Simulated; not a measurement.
## Ionisation potential and electron affinity of ZrS2/ZrSe2 (heterobilayer)

How far do hybrids and GW move each band edge of ZrS2/ZrSe2 (heterobilayer) on an absolute scale?

Calculated with an electronic-structure code; density functionals and G0W0, plane waves, PAW, Coulomb interaction cut off across the vacuum.

Report form: the programs' logs are mostly left out.

## 1. Starting point

The cell holds 6 atoms: 2 Zr, 2 S and 2 Se. Cell: a = 3.701 Å, b = 3.701 Å, c = 41.300 Å, α = 90.0°, β = 90.0°, γ = 120.0°. Regions: layer 1 (ZrS2), 3 atoms (1 Zr and 2 S); layer 2 (ZrSe2), 3 atoms (1 Zr and 2 Se). Vacuum lies along c.

As a file:

```cif
data_structure
_symmetry_space_group_name_H-M 'P 1'
_symmetry_Int_Tables_number 1
_cell_length_a 3.7013
_cell_length_b 3.7013
_cell_length_c 41.3000
_cell_angle_alpha 90.000
_cell_angle_beta 90.000
_cell_angle_gamma 120.000
_cell_volume 490.01
loop_
_atom_site_label
_atom_site_type_symbol
_atom_site_fract_x
_atom_site_fract_y
_atom_site_fract_z
_atom_site_occupancy
Zr1 Zr 0.00000 0.00000 0.42524 1
S2 S 0.33333 0.66667 0.45989 1
S3 S 0.66667 0.33333 0.39057 1
Zr4 Zr 0.33333 0.66667 0.57033 1
Se5 Se 0.00000 0.00000 0.60943 1
Se6 Se 0.66667 0.33333 0.53131 1
```

The structure was relaxed with PBE-D3(BJ). The runs that relaxed it are not among those shown. The Coulomb interaction is cut off across the vacuum.

## 2. PBE, 6×6×1 mesh

The cheap functional maps the bands first; the places of the edges decide which points the dearer methods must see.

This step: DFT, PBE, plane waves, PAW; PAW set soft_1.

input.yaml reads:

```yaml
crystal:
  lattice:
    - [3.7013494777, 0.0, 0.0]
    - [-1.8506747389, 3.205462676, 0.0]
    - [0.0, 0.0, 41.3]
  atoms:
    - { symbol: Zr, position: [0.0, 0.0, 0.4252441365] }
    - { symbol: S, position: [0.3333333333, 0.6666666667, 0.4598859232] }
    - { symbol: S, position: [0.6666666667, 0.3333333333, 0.3905660921] }
    - { symbol: Zr, position: [0.3333333333, 0.6666666667, 0.570327652] }
    - { symbol: Se, position: [0.0, 0.0, 0.6094339079] }
    - { symbol: Se, position: [0.6666666667, 0.3333333333, 0.5313117805] }
  periodic: [true, true, false]
kpoints:
  mp_grid: { grid: [6, 6, 1] }
  band_path:
    path:
      - [0, 0, 0]
      - [0.5, 0, 0]
      - [0.3333333333333, 0.3333333333333, 0]
      - [0, 0, 0]
    npoints: 10
hamiltonian:
  xc: pbe
  pseudopotentials: { kind: paw, paw: { folder: soft_1 } }
scf:
  occupations: { method: fermi_dirac, width: 0.02 }
  n_extra_bands: 6
output:
  eigenvalues: true
  write_density: true
  write_potential: true
  elf: true
  volumetric_format: npy
```

Launch:

```bash
$ dft run input.yaml --threads 8 --pin off --max-ram 17510MiB --backend cpu --events-out ev --progress --plain --runs-dir out
```

It took 7 s on 8 threads of Arm Neoverse V1, shared host; peak memory 1.4 GiB; 53 s of CPU time.

Numbers from this step:

```
filled bands                    : 34
gap                             : 0.1950 eV
valence top at                  : Γ
conduction bottom at            : M
least direct gap                : 0.6593 eV
cell height                     : 41.3 Å
thickness between outer atoms   : 9.039 Å
ionisation potential (top face) : 5.397 eV
electron affinity (top face)    : 5.202 eV
```

The gap is indirect, with the least direct gap 0.46 eV higher.

Planar mean of the electrostatic potential energy against height above the sheet's middle:

| height above the sheet's middle (Å) | planar mean of the electrostatic potential energy (eV) |
| --- | --- |
| -11.0 | 0.0386 |
| -10.5 | 0.0386 |
| -10.0 | 0.0386 |
| -9.5 | 0.0386 |
| -9.0 | 0.0385 |
| -8.5 | 0.0383 |
| -8.0 | 0.0378 |
| -7.5 | 0.0352 |
| -7.0 | 0.0227 |
| -6.5 | -0.0370 |
| -6.0 | -0.327 |
| -5.5 | -1.77 |
| -5.0 | -7.56 |
| -4.5 | -11.5 |
| -4.0 | -12.3 |
| -3.5 | -15.9 |
| -3.0 | -18.3 |
| -2.5 | -14.1 |
| -2.0 | -12.3 |
| -1.5 | -10.7 |
| -1.0 | -5.08 |
| -0.5 | -1.26 |
| 0.0 | -1.12 |
| 0.5 | -4.17 |
| 1.0 | -6.76 |
| 1.5 | -7.87 |
| 2.0 | -10.5 |
| 2.5 | -15.6 |
| 3.0 | -18.0 |
| 3.5 | -13.2 |
| 4.0 | -9.58 |
| 4.5 | -7.03 |
| 5.0 | -6.42 |
| 5.5 | -2.40 |
| 6.0 | -0.537 |
| 6.5 | -0.148 |
| 7.0 | -0.0626 |
| 7.5 | -0.0440 |
| 8.0 | -0.0398 |
| 8.5 | -0.0388 |
| 9.0 | -0.0386 |
| 9.5 | -0.0386 |
| 10.0 | -0.0386 |
| 10.5 | -0.0386 |
| 11.0 | -0.0386 |

## 3. HSE06, 6×6×1 mesh

HSE06 mixes in a quarter of exact exchange at short range. Exchange couples all pairs of k points, which makes a full band path dear, so levels are read on the mesh and at chosen points.

This step: DFT, HSE06, plane waves, PAW; PAW set soft_1.

input.yaml, as its differences from that of step 2:

```diff
@@ -16,13 +16,9 @@
   band_path:
-    path:
-      - [0, 0, 0]
-      - [0.5, 0, 0]
-      - [0.3333333333333, 0.3333333333333, 0]
-      - [0, 0, 0]
-    npoints: 10
+    path: [[0.0, 0.0, 0.0], [0.5, 0.0, 0.0], [0.3333333333, 0.3333333333, 0.0]]
+    npoints: 1
 hamiltonian:
-  xc: pbe
+  xc: hse06
   pseudopotentials: { kind: paw, paw: { folder: soft_1 } }
 scf:
-  occupations: { method: fermi_dirac, width: 0.02 }
+  occupations: { method: fixed }
   n_extra_bands: 6
@@ -30,5 +26 @@
   eigenvalues: true
-  write_density: true
-  write_potential: true
-  elf: true
-  volumetric_format: npy
```

Run time: 99 s. Hardware: 8 threads; peak memory 8.7 GiB; 12 min of CPU time.

This step gave:

| Quantity | Value |
| --- | --- |
| gap | 0.8264 eV |
| valence top at | Γ |
| conduction bottom at | M |
| least direct gap | 1.419 eV |
| cell height | 41.3 Å |
| thickness between outer atoms | 9.039 Å |
| ionisation potential (top face) | 5.930 eV |
| electron affinity (top face) | 5.104 eV |
| exact-exchange fraction | 0.25 |

The gap stands +0.63 eV against PBE.

## 4. G0W0@PBE, 326 bands, 6×6×1 mesh

G0W0 replaces the xc potential by the self-energy, built once from these orbitals. Only a window of levels is corrected, while the sums run over the empty bands that the input names. This step takes PAW set soft_1 files.

This step: G0W0 on PBE, plane waves, PAW; PAW set soft_1.

input.yaml, as its differences from that of step 3:

```diff
@@ -15,7 +15,4 @@
   mp_grid: { grid: [6, 6, 1] }
-  band_path:
-    path: [[0.0, 0.0, 0.0], [0.5, 0.0, 0.0], [0.3333333333, 0.3333333333, 0.0]]
-    npoints: 1
 hamiltonian:
-  xc: hse06
+  xc: pbe
   pseudopotentials: { kind: paw, paw: { folder: soft_1 } }
@@ -23,4 +20,7 @@
   occupations: { method: fixed }
-  n_extra_bands: 6
-output:
-  eigenvalues: true
+gw:
+  n_empty_bands: 292
+  ecut_chi: 41
+  qp_bands: [v2, c2]
+  qp_kpoints: band_edges
+  screening: { model: contour_deformation }
```

Run time: 2.1 min. Hardware: 8 threads; peak memory 6.1 GiB.

This step gave:

- bands summed: 326
- plane waves in the screening matrix: 253
- G0W0 gap on the mesh: 0.8020 eV
- k of the valence top: 0, 0, 0
- k of the conduction bottom: 0, -0.5, 0
- starting gap on the mesh: 0.1943 eV
- least direct G0W0 gap on the computed points: 1.509 eV

The gap on the mesh goes from 0.19 eV to 0.80 eV, a correction of +0.61 eV. Between the two edge states, bare exchange in place of the xc potential would open the gap by 6.10 eV, and correlation takes back 5.49 eV.

## 5. G0W0@PBE, 756 bands, 6×6×1 mesh

Another rung: the empty bands reach about as high as the screening cutoff, so the two stay in balance.

input.yaml, as its differences from that of step 4:

```diff
@@ -20,5 +20,6 @@
   occupations: { method: fixed }
+  convergence: { dr2_threshold: 1.0e-10 }
 gw:
-  n_empty_bands: 292
-  ecut_chi: 41
+  n_empty_bands: 722
+  ecut_chi: 75.0
   qp_bands: [v2, c2]
```

Wall time 14 min (8 threads); peak memory 14 GiB; 1.7 h of CPU time.

Numbers from this step:

```yaml
bands_summed: 756
plane_waves_in_the_screening_matrix: 761
g0w0_gap_on_the_mesh: 0.8935 eV
k_of_the_valence_top: 0, 0, 0
k_of_the_conduction_bottom: 0, -0.5, 0
starting_gap_on_the_mesh: 0.1943 eV
least_direct_g0w0_gap_on_the_computed_points: 1.590 eV
```

Against the run with 6×6×1 mesh, 292 empty bands, screening to 41 eV, PAW set soft_1 files, the gap moves by +0.09 eV.

## 6. Edges on one scale

Energies in eV below the vacuum level of the top face. Times are wall times on 8 threads of Arm Neoverse V1, shared host, good to a factor of about two.

| level | mesh | ionisation potential | electron affinity | difference | time |
| --- | --- | --- | --- | --- | --- |
| PBE | 6×6×1 | 5.40 | 5.20 | 0.19 | 7 s |
| HSE06 | 6×6×1 | 5.93 | 5.10 | 0.83 | 99 s |
| G0W0@PBE, 326 bands | 6×6×1 | 5.38 | 4.58 | 0.80 | 2.1 min |
| G0W0@PBE, 756 bands | 6×6×1 | 5.69 | 4.79 | 0.89 | 14 min |

## 7. Outcome

| Property | Result |
| --- | --- |
| PBE | IP 5.40 eV, EA 5.20 eV |
| HSE06 | IP 5.93 eV, EA 5.10 eV |
| G0W0@PBE, 756 bands (short of the band limit) | IP 5.69 eV, EA 4.79 eV |
| estimated G0W0 limit | IP 5.92 eV, EA 4.96 eV |
| known limits | not at the basis limit; coarse mesh for a sheet; no spin-orbit coupling |

In words: From 326 to 756 bands the ionisation potential grows by +0.31 eV while the gap changes by +0.09 eV. A line in one over the bands estimates limits of 5.92 eV and 4.96 eV. Against PBE, G0W0 at that limit moves the valence edge by −0.52 eV and the conduction edge by +0.25 eV. The sheet has a dipole: the vacuum levels of its two faces differ (by 0.08 eV in one of the runs), so the bottom face's values shift. Absolute G0W0 levels, the valence edge above all, usually converge more slowly with bands than the gap, and all values hold for this one mesh. The mesh in the plane is coarse for a sheet; gap and any exciton binding can still move on denser ones. The many-body steps are scalar-relativistic: spin-orbit coupling is not in them.

[Paths, hosts, dates, memory and timing lines, banners, echoed tables and standing remarks are left out of the program output.]

[Logs are printed without paths, hosts, clocks, repeated set-up lines and the standing remarks that a program may print on its own settings, such as how far it seeks lower states.]

[Runs of the session that timed out or met a known fault of the program may be left out.]

[Cells called generated may have been cut or substituted from an entry of the Crystallography Open Database or the Materials Project.]

[Hosts, paths, dates, database ids (printed as entryN), source tags and the programs' standing remarks are cut or masked in the printed files.]
